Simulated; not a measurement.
# F on Ta(110): change of the work function, part 3 of 5

How does F on the hollow site change the work function of Ta(110) as the layer fills?

Plane-wave DFT, PBE-D3(BJ), built-in PAW (the session's first sound run).

So far, work function, upper face (eV): step 2 (the clean slab) 4.76; step 3 (17 atoms, coverage 0.25 ML, cell 2x2) 4.50.

## (4) Adsorbate added, k-mesh 6×6×1, coverage 0.5 ML

System of this step: Ta8F (F/Ta(110)). The cell holds 18 atoms: 16 Ta and 2 F. Its edges and angles: a = 5.733 Å, b = 5.733 Å, c = 26.499 Å, α = 90.0°, β = 90.0°, γ = 70.5°. Vacuum lies along c.

Another coverage, to see how the dipoles act on each other as their distance changes.

The input, input.yaml:

```yaml
crystal:
  lattice:
    - [4.6810468914, -3.31, 0.0]
    - [4.6810468914, 3.31, 0.0]
    - [0.0, 0.0, 26.4987843916]
  atoms:
    - { symbol: Ta, position: [0.0, 0.0, 0.3396382214] }
    - { symbol: Ta, position: [0.25, 0.25, 0.4279639126] }
    - { symbol: Ta, position: [0.0, 0.0, 0.5150937025] }
    - { symbol: Ta, position: [0.25, 0.25, 0.5992799211] }
    - { symbol: Ta, position: [0.0, 0.5, 0.3396382214] }
    - { symbol: Ta, position: [0.25, 0.75, 0.4279639126] }
    - { symbol: Ta, position: [0.0, 0.5, 0.5150937025] }
    - { symbol: Ta, position: [0.25, 0.75, 0.5992799211] }
    - { symbol: Ta, position: [0.5, 0.0, 0.3396382214] }
    - { symbol: Ta, position: [0.75, 0.25, 0.4279639126] }
    - { symbol: Ta, position: [0.5, 0.0, 0.5150937025] }
    - { symbol: Ta, position: [0.75, 0.25, 0.5992799211] }
    - { symbol: Ta, position: [0.5, 0.5, 0.3396382214] }
    - { symbol: Ta, position: [0.75, 0.75, 0.4279639126] }
    - { symbol: Ta, position: [0.5, 0.5, 0.5150937025] }
    - { symbol: Ta, position: [0.75, 0.75, 0.5992799211] }
    - { symbol: F, position: [0.42, 0.42, 0.6603617786] }
    - { symbol: F, position: [0.92, 0.92, 0.6603617786] }
kpoints:
  mp_grid: { grid: [6, 6, 1] }
hamiltonian:
  xc: pbe
  dispersion: d3bj
scf:
  occupations: { method: fermi_dirac, width: 0.1 }
  convergence: { dr2_threshold: 1.0e-08 }
efield:
  axis: 3
  dipole_correction: true
  ramp_position: 0.97
  ramp_width: 0.06
relax:
  f_tol: 0.02
  max_steps: 60
  constraints: [{ sites: [0, 1, 4, 5, 8, 9, 12, 13] }]
output:
  bader: true
  dos: { projected: true, e_range: [-8, 4] }
  write_potential: true
  write_density: true
  volumetric_format: npy
```

The run is started by

```
dft run input.yaml --threads 4 --pin off --max-ram 6144MiB --backend cpu --events-out ev --progress --plain --runs-dir out
```

Numbers of over 12 decimals in the logs are rounded to 6 here.

Log:

```text
[...]
Crystal: 18 atoms, lattice volume = 821.158 Å³
Basis set: ecut = 420 eV, 16129 PW (Γ), exchange–correlation on 80×80×360 points (8 copies of the dense FFT grid, shifted against one another)
Bands: 134, of which v1, the nominal top of the filled ones, is band 111 counted from 1 (110 counted from 0)
Symmetry: 4 space group operations
[...]
k-points: 13 of 36 (time reversal used)
[...]
SCF iter   1: F=—  HF=-160535.038719 eV  |F-HF|=—  |Δ(HF+E_count)|=         —  Δρ=7.16e-3  dr2=7.82e0  ethr=1.77e-3  p=-0.019 e·Å  D=-4.18e-3 V/Å  ΔV_dip=0.11 eV  dr2_dipole=2.13e-1  V_vac-E_F(+/−)=5.15/5.04 eV  ⟨swp⟩=9.8  Hψ=8952  notcnv=0  defer=1
[...]
SCF iter  10: F=-160534.753234 eV  HF=-160534.753234 eV  |F-HF|=1.59e-8  |Δ(HF+E_count)|=   4.31e-8  Δρ=4.39e-7  dr2=1.77e-9  ethr=4.50e-12  p=-0.020 e·Å  D=-4.33e-3 V/Å  ΔV_dip=0.11 eV  dr2_dipole=7.98e-14  V_vac-E_F(+/−)=4.91/4.80 eV  ⟨swp⟩=13.7  Hψ=12960  notcnv=0
SCF 1 converged in 10 iterations: F = -160534.753234 eV  dr2 = 1.77e-9
[...]
relax step   1: F+E_penalty+E_count = -160534.75323446 eV  Δ(F+E_penalty+E_count) = +0.000e0 eV  max|allowed force component| = 1.324e0 eV/Å  Δτ_max = 0.0000 Å  (10 SCF iters, accepted)
[...]
SCF iter  10: F=-160534.971506 eV  HF=-160534.971506 eV  |F-HF|=8.91e-9  |Δ(HF+E_count)|=   2.89e-8  Δρ=3.38e-7  dr2=2.03e-9  ethr=4.50e-12  p=0.059 e·Å  D=1.30e-2 V/Å  ΔV_dip=-0.35 eV  dr2_dipole=7.09e-11  V_vac-E_F(+/−)=4.45/4.80 eV  ⟨swp⟩=16.5  Hψ=13470  notcnv=0
SCF 2 converged in 10 iterations: F = -160534.971506 eV  dr2 = 2.03e-9
relax step   2: F+E_penalty+E_count = -160534.97150575 eV  Δ(F+E_penalty+E_count) = -2.183e-1 eV  max|allowed force component| = 1.101e0 eV/Å  Δτ_max = 0.1946 Å  (10 SCF iters, accepted)
[...]
SCF iter   9: F=-160535.137890 eV  HF=-160535.137890 eV  |F-HF|=2.14e-8  |Δ(HF+E_count)|=   3.08e-7  Δρ=7.23e-7  dr2=6.10e-9  ethr=4.50e-12  p=0.053 e·Å  D=1.17e-2 V/Å  ΔV_dip=-0.31 eV  dr2_dipole=7.95e-10  V_vac-E_F(+/−)=4.49/4.80 eV  ⟨swp⟩=13.2  Hψ=15389  notcnv=0
SCF 3 converged in 9 iterations: F = -160535.137890 eV  dr2 = 6.10e-9
relax step   3: F+E_penalty+E_count = -160535.13789041 eV  Δ(F+E_penalty+E_count) = -1.664e-1 eV  max|allowed force component| = 1.847e-1 eV/Å  Δτ_max = 0.1279 Å  (9 SCF iters, accepted)
[...]
relax step   4: F+E_penalty+E_count = -160535.14489223 eV  Δ(F+E_penalty+E_count) = -7.002e-3 eV  max|allowed force component| = 4.938e-2 eV/Å  Δτ_max = 0.0247 Å  (8 SCF iters, accepted)
SCF iter   1: F=—  HF=-160535.145925 eV  |F-HF|=—  |Δ(HF+E_count)|=         —  Δρ=2.57e-4  dr2=1.06e-3  ethr=5.36e-6  p=0.060 e·Å  D=1.32e-2 V/Å  ΔV_dip=-0.35 eV  dr2_dipole=9.93e-5  V_vac-E_F(+/−)=4.45/4.80 eV  ⟨swp⟩=2.0  Hψ=2768  notcnv=0
[...]
SCF iter   7: F=-160535.145370 eV  HF=-160535.145370 eV  |F-HF|=1.70e-8  |Δ(HF+E_count)|=   2.12e-8  Δρ=3.24e-7  dr2=9.87e-10  ethr=4.50e-12  p=0.061 e·Å  D=1.35e-2 V/Å  ΔV_dip=-0.36 eV  dr2_dipole=1.01e-12  V_vac-E_F(+/−)=4.44/4.80 eV  ⟨swp⟩=12.2  Hψ=13370  notcnv=0
SCF 5 converged in 7 iterations: F = -160535.145370 eV  dr2 = 9.87e-10
relax step   5: F+E_penalty+E_count = -160535.14537022 eV  Δ(F+E_penalty+E_count) = -4.780e-4 eV  max|allowed force component| = 1.373e-2 eV/Å  Δτ_max = 0.0076 Å  (7 SCF iters, accepted)
[...]
SCF converged after 7 iterations
Free energy (F): -160535.145370 eV
[...]
Internal energy: -160534.468532 eV  (E = F + TS)
E sigma→0 (E₀):  -160534.806951 eV
Entropy (-TS):   -0.676838 eV (-37.602 meV/atom)
Fermi energy:    3.947090 eV
Dipole field:    D = 0.013544 V/Å  (p = 0.061461 e·Å, saw-weighted, corrected)
Work function:   Φ+ = 4.4395 eV   Φ− = 4.7984 eV
[...]
--- Forces (eV/Å), atoms counted from 1 ---
  atom   1  Ta     0.00135598     0.00000000     0.51017973
  atom   2  Ta    -0.03589778    -0.00000000    -0.50073478
  atom   3  Ta    -0.00929879     0.00000000     0.00147140
  atom   4  Ta    -0.00427472    -0.00000000     0.01061953
  atom   5  Ta     0.03085407    -0.00000000     0.52334330
  atom   6  Ta     0.00582445    -0.00000000    -0.53239935
  atom   7  Ta     0.00071977    -0.00000000    -0.00269580
  atom   8  Ta     0.01372778     0.00000000    -0.01062791
  atom   9  Ta     0.03085407    -0.00000000     0.52334330
  atom  10  Ta     0.00582445    -0.00000000    -0.53239935
  atom  11  Ta     0.00071977    -0.00000000    -0.00269580
  atom  12  Ta     0.01372778     0.00000000    -0.01062791
  atom  13  Ta     0.00135598     0.00000000     0.51017973
  atom  14  Ta    -0.03589778    -0.00000000    -0.50073478
  atom  15  Ta    -0.00929879     0.00000000     0.00147140
  atom  16  Ta    -0.00427472    -0.00000000     0.01061953
  atom  17  F     -0.00301393    -0.00000000     0.00083677
  atom  18  F     -0.00301393    -0.00000000     0.00083677
  max |Σ_I F_I| component: 1.42e-5 eV/Å
--- Band table (eV; the first three rows and the last of 13) ---
  k-point 0: bands = [... 107 lower, 3.9843, 4.1182, 4.1426, 4.4245, 4.4389, 4.5869, 4.8889, 5.1211, ... 19 higher]
  k-point 1: bands = [... 107 lower, 3.8590, 3.9570, 3.9726, 4.2317, 4.3544, 4.6344, 4.6450, 4.7533, ... 19 higher]
  k-point 2: bands = [... 107 lower, 3.6280, 3.6342, 3.7745, 3.8278, 3.8796, 3.8935, 4.0061, 4.0397, ... 19 higher]
  k-point 12: bands = [... 107 lower, 3.8336, 4.0680, 4.0849, 4.0925, 4.0978, 4.1827, 4.2734, 4.2963, ... 19 higher]
--- Relaxed structure (5 steps of the walk, 5 accepted, 0 SCFs on fresh bases) ---
  F+E_penalty+E_count = -160535.14537022 eV   max|allowed force component| = 1.373e-2 eV/Å
  atoms:
    - { symbol: Ta, position: [0.0, 0.0, 0.339638] }
    - { symbol: Ta, position: [0.25, 0.25, 0.427964] }
    - { symbol: Ta, position: [-0.000371824, -0.000371824, 0.515613] }
    - { symbol: Ta, position: [0.242377, 0.242377, 0.598187] }
    - { symbol: Ta, position: [-5.551115123125783e-17, 0.5, 0.339638] }
    - { symbol: Ta, position: [0.25, 0.75, 0.427964] }
    - { symbol: Ta, position: [-0.00244721, 0.497553, 0.514801] }
    - { symbol: Ta, position: [0.253824, 0.753824, 0.601566] }
    - { symbol: Ta, position: [0.5, -5.551115123125783e-17, 0.339638] }
    - { symbol: Ta, position: [0.75, 0.25, 0.427964] }
    - { symbol: Ta, position: [0.497553, -0.00244721, 0.514801] }
    - { symbol: Ta, position: [0.753824, 0.253824, 0.601566] }
    - { symbol: Ta, position: [0.5, 0.5, 0.339638] }
    - { symbol: Ta, position: [0.75, 0.75, 0.427964] }
    - { symbol: Ta, position: [0.499628, 0.499628, 0.515613] }
    - { symbol: Ta, position: [0.742377, 0.742377, 0.598187] }
    - { symbol: F, position: [0.411016, 0.411016, 0.654037] }
    - { symbol: F, position: [0.911016, 0.911016, 0.654037] }
--- Bader charges: 18 sites ---
  site symbol  charge [e]  shift [e]
     0     Ta     -0.1070     0.0000
     1     Ta      0.0976     0.0000
     2     Ta      0.1432     0.0000
     3     Ta      0.2000     0.0001
     4     Ta     -0.1067     0.0000
     5     Ta      0.0892     0.0000
     6     Ta      0.1157     0.0000
     7     Ta      0.3416     0.0008
     8     Ta     -0.1067     0.0000
     9     Ta      0.0892     0.0000
    10     Ta      0.1157     0.0000
    11     Ta      0.3416     0.0008
    12     Ta     -0.1071     0.0000
    13     Ta      0.0976     0.0000
    14     Ta      0.1432     0.0000
    15     Ta      0.1999     0.0001
    16      F     -0.7736     0.0009
    17      F     -0.7736     0.0009
  estimated error of the sums over rays = 8.0e-4 e
```

Run time: 9.5 min. Hardware: 4 threads of Arm Neoverse N1, shared host; peak memory 3 GiB.

Step by step:

```
step  energy less that of the first step (eV)  largest force component (eV/Å)
   1                                   0.0000                          1.3242
   2                                  -0.2183                          1.1007
   3                                  -0.3847                          0.1847
   4                                  -0.3917                          0.0494
   5                                  -0.3921                          0.0137
```

The run keeps the 4 symmetry operations that it works with, so distortions that break them were not tested.

The atoms that moved most (Å):

```csv
atom,dx,dy,dz,length
F17,-0.084,0.000,-0.168,0.188
F18,-0.084,0.000,-0.168,0.188
Ta16,-0.071,0.000,-0.029,0.077
Ta4,-0.071,0.000,-0.029,0.077
Ta12,0.036,0.000,0.061,0.070
Ta8,0.036,0.000,0.061,0.070
Ta11,-0.023,0.000,-0.008,0.024
Ta7,-0.023,0.000,-0.008,0.024
```

Final coordinates:

```xyz
18
Lattice="4.6810 -3.3100 0.0000 4.6810 3.3100 0.0000 0.0000 0.0000 26.4988" Properties=species:S:1:pos:R:3
Ta    0.0000    0.0000    9.0000
Ta    2.3405    0.0000   11.3405
Ta   -0.0035    0.0000   13.6631
Ta    2.2692    0.0000   15.8512
Ta    2.3405    1.6550    9.0000
Ta    4.6810    1.6550   11.3405
Ta    2.3176    1.6550   13.6416
Ta    4.7169    1.6550   15.9408
Ta    2.3405   -1.6550    9.0000
Ta    4.6810   -1.6550   11.3405
Ta    2.3176   -1.6550   13.6416
Ta    4.7169   -1.6550   15.9408
Ta    4.6810    0.0000    9.0000
Ta    7.0216    0.0000   11.3405
Ta    4.6776    0.0000   13.6631
Ta    6.9502    0.0000   15.8512
F     3.8480    0.0000   17.3312
F     8.5290    0.0000   17.3312
```

This step gave:

* energy at zero smearing: -160534.8070 eV
* work function, upper face: 4.440 eV
* work function, lower face: 4.798 eV
* dipole along the normal: 0.06146 e·Å
* step between the vacuum levels: -0.3589 eV

The density of states has structure finer than the step of the table below, so its rows give means over 0.25 eV, whole bins alone (the curve runs from -8 to 1.98 eV). Peaks (eV: height): -7.250: 42.6, -7.100: 32.0, -6.980: 53.8, -1.530: 35.6, -1.200: 40.3, -1.050: 47.2, -0.780: 31.4.

The density of states by energy, zero at the Fermi level; means over each step:

energy (eV), density of states (states/eV a cell) and a bar:
```
    -7.75        1.9 #
    -7.50       12.9 ############
    -7.25       15.3 ###############
    -7.00       18.5 ##################
    -6.75        1.2 
    -6.50        1.1 
    -6.25        1.1 
    -6.00        1.6 #
    -5.75        2.4 #
    -5.50        2.5 #
    -5.25        2.2 #
    -5.00        1.9 #
    -4.75        4.5 ####
    -4.50        4.4 ###
    -4.25        8.0 #######
    -4.00        8.4 ########
    -3.75       10.6 ##########
    -3.50        9.4 #########
    -3.25       13.9 #############
    -3.00       18.4 ##################
    -2.75       15.0 ##############
    -2.50       11.7 ###########
    -2.25       11.8 ###########
    -2.00        8.2 #######
    -1.75        7.3 ######
    -1.50       30.2 ##############################
    -1.25       27.5 ###########################
    -1.00       27.2 ###########################
    -0.75       23.7 #######################
    -0.50       24.7 ########################
    -0.25       25.0 #########################
     0.00       20.9 ####################
     0.25       15.3 ###############
     0.50       11.9 ###########
     0.75        9.0 ########
     1.00       10.6 ##########
     1.25       12.4 ############
     1.50        9.5 #########
     1.75       10.7 ##########
```

Projected DOS per atom over height of the atomic layer and energy from the Fermi level. Layers: Ta4 Ta4 Ta4 Ta4 F2 from below.

Ten even steps from '0' (0.0 states/eV) to '9' (6.9 states/eV), each cell a mean:
```
10010
10010
10000
10010
21110
21120
22120
22220
00000
00110
11110
11100
01100
00000
00000
00000
00000
00000
00000
00004
00009
00001
```
Columns: height of the atomic layer (Å) from 9 to 17.3 (not evenly spaced); rows upwards: energy from the Fermi level (eV) from -7.96 to 1.95.

The relaxation took 5 steps and lowered the energy by 0.39 eV; the largest force on the free atoms ends at 0.014 eV/Å.

The covered face has 4.44 eV, -0.32 eV against the clean one; the bare back face has moved by -0.03 eV, a measure of how thin the slab is.

## (5) The covered slab, k-mesh 11×11×1, coverage 1 ML

System of this step: Ta4F (F/Ta(110)). The cell holds 5 atoms: 4 Ta and 1 F. Its edges and angles: a = 2.867 Å, b = 2.867 Å, c = 26.499 Å, α = 90.0°, β = 90.0°, γ = 70.5°. Vacuum lies along c.

Another coverage, to see how the dipoles act on each other as their distance changes.

input.yaml, the sections that differ from step 4:

```yaml
crystal:
  lattice:
    - [2.3405234457, -1.655, 0.0]
    - [2.3405234457, 1.655, 0.0]
    - [0.0, 0.0, 26.4987843916]
  atoms:
    - { symbol: Ta, position: [0.0, 0.0, 0.3396382214] }
    - { symbol: Ta, position: [0.5, 0.5, 0.4279639126] }
    - { symbol: Ta, position: [0.0, 0.0, 0.5150937025] }
    - { symbol: Ta, position: [0.5, 0.5, 0.5992799211] }
    - { symbol: F, position: [0.84, 0.84, 0.6603617786] }
kpoints:
  mp_grid: { grid: [11, 11, 1] }
relax:
  f_tol: 0.02
  max_steps: 60
  constraints: [{ sites: [0, 1] }]
output:
  bader: true
  write_potential: true
  write_density: true
  volumetric_format: npy
# hamiltonian, scf, efield: as in step 4
```

Log:

```text
[...]
Crystal: 5 atoms, lattice volume = 205.290 Å³
Basis set: ecut = 420 eV, 4047 PW (Γ), exchange–correlation on 40×40×360 points (8 copies of the dense FFT grid, shifted against one another)
Bands: 36, of which v1, the nominal top of the filled ones, is band 30 counted from 1 (29 counted from 0)
Symmetry: 2 space group operations
[...]
- { symbol: Ta, position: [0.508565, 0.508565, 0.601039] }
    - { symbol: F, position: [0.857339, 0.857339, 0.655064] }
--- Bader charges: 5 sites ---
  site symbol  charge [e]  shift [e]
     0     Ta     -0.1072     0.0000
     1     Ta      0.0783     0.0000
     2     Ta      0.1576     0.0000
     3     Ta      0.6070     0.0009
     4      F     -0.7356     0.0009
  estimated error of the sums over rays = 4.0e-4 e
[key lines of the parts left out:]
SCF converged after 6 iterations
Free energy (F): -40538.943769 eV
Fermi energy:    4.107919 eV
Dipole field:    D = 0.005428 V/Å  (p = 0.006159 e·Å, saw-weighted, corrected)
Work function:   Φ+ = 4.6494 eV   Φ− = 4.7932 eV
```

Run time: 76 s. Hardware: 4 threads; peak memory 0.58 GiB; 4.9 min of CPU time.

The steps of the relaxation:

```
step  energy less that of the first step (eV)  largest force component (eV/Å)
   1                                   0.0000                          2.1458
   2                                  -0.0527                          1.9233
   3                                  -0.1630                          0.3962
   4                                  -0.1871                          0.0429
   5                                  -0.1875                          0.0177
```

Forces are held to the 2 operations that the run works with; a distortion that breaks them can't arise in this run.

The atoms that moved most (Å):

```
atom      dx     dy      dz  length
  F5   0.081  0.000  -0.140   0.162
 Ta4   0.040  0.000   0.047   0.061
 Ta3  -0.010  0.000  -0.008   0.012
```

The relaxed structure:

```cif
data_structure
_symmetry_space_group_name_H-M 'P 1'
_symmetry_Int_Tables_number 1
_cell_length_a 2.8665
_cell_length_b 2.8665
_cell_length_c 26.4988
_cell_angle_alpha 90.000
_cell_angle_beta 90.000
_cell_angle_gamma 70.529
_cell_volume 205.29
loop_
_atom_site_label
_atom_site_type_symbol
_atom_site_fract_x
_atom_site_fract_y
_atom_site_fract_z
_atom_site_occupancy
Ta1 Ta 0.00000 0.00000 0.33964 1
Ta2 Ta 0.50000 0.50000 0.42796 1
Ta3 Ta 0.99790 0.99790 0.51481 1
Ta4 Ta 0.50857 0.50857 0.60104 1
F5 F 0.85734 0.85734 0.65506 1
```

Running mean over 2.341 Å of the planar mean; the ramp of the sawtooth is left out. Table of electron's electrostatic potential energy less the Fermi level by z:

```
z (Å)  electron's electrostatic potential energy less the Fermi level (eV)
    4                                                                 4.79
    5                                                                 4.78
    6                                                                 4.60
    7                                                                 2.94
    8                                                                -5.19
    9                                                                -10.1
   10                                                                -10.1
   11                                                                -9.98
   12                                                                -10.2
   13                                                                -10.1
   14                                                                -10.1
   15                                                                -10.7
   16                                                                -11.7
   17                                                                -8.36
   18                                                               -0.146
   19                                                                 4.21
   20                                                                 4.64
   21                                                                 4.65
   22                                                                 4.65
   23                                                                 4.65
```

The relaxation took 5 steps and lowered the energy by 0.19 eV; the largest force on the free atoms ends at 0.018 eV/Å.

The covered face has 4.65 eV, -0.11 eV against the clean one; the bare back face has moved by -0.03 eV, a measure of how thin the slab is.

## (6) Work function against coverage

This step: plane-wave DFT, PBE-D3(BJ), built-in PAW; work function against coverage.

The runs are now put side by side.

Numbers from this step:

```yaml
work_function_of_the_clean_face: 4.756 eV
largest_change_of_the_work_function: -0.3169 eV
```

The work function of the covered face by coverage:

```csv
coverage (adsorbates/nm²),work function of the covered face (eV)
0.00,4.76
3.23,4.50
6.45,4.44
12.91,4.65
```

The dipole per adsorbate comes from the change of the cell's dipole. Coverage, by row:

```
coverage (1/nm²)  coverage (ML)  work function (eV)  change (eV)  dipole per adsorbate, positive end outwards (debye)  mean height of the added atoms over the highest substrate atom (Å)
           3.227           0.25               4.504      -0.2522                                                0.198                                                               1.352
           6.454            0.5                4.44      -0.3169                                                0.119                                                                1.39
           12.91              1               4.649      -0.1071                                                0.015                                                               1.432
```

(Continued in part 4 of 5.)

[Logs are printed without paths, hosts, clocks, repeated set-up lines and the standing remarks that a program may print on its own settings, such as how far it seeks lower states.]

[Hosts, paths, dates, database ids (printed as entryN), source tags and the programs' standing remarks are cut or masked in the printed files.]

[Maps of the electrostatic potential energy from the program leave out the sawtooth potential of an applied field or a dipole correction, so their vacuum need not be flat; planar profiles and work functions include it.]

[The density of states shown here was stored with 400 of the rows of the run's finer table, so its peaks can read low, often by over a quarter, or be missed, and its means over a window can be off by a tenth or more.]
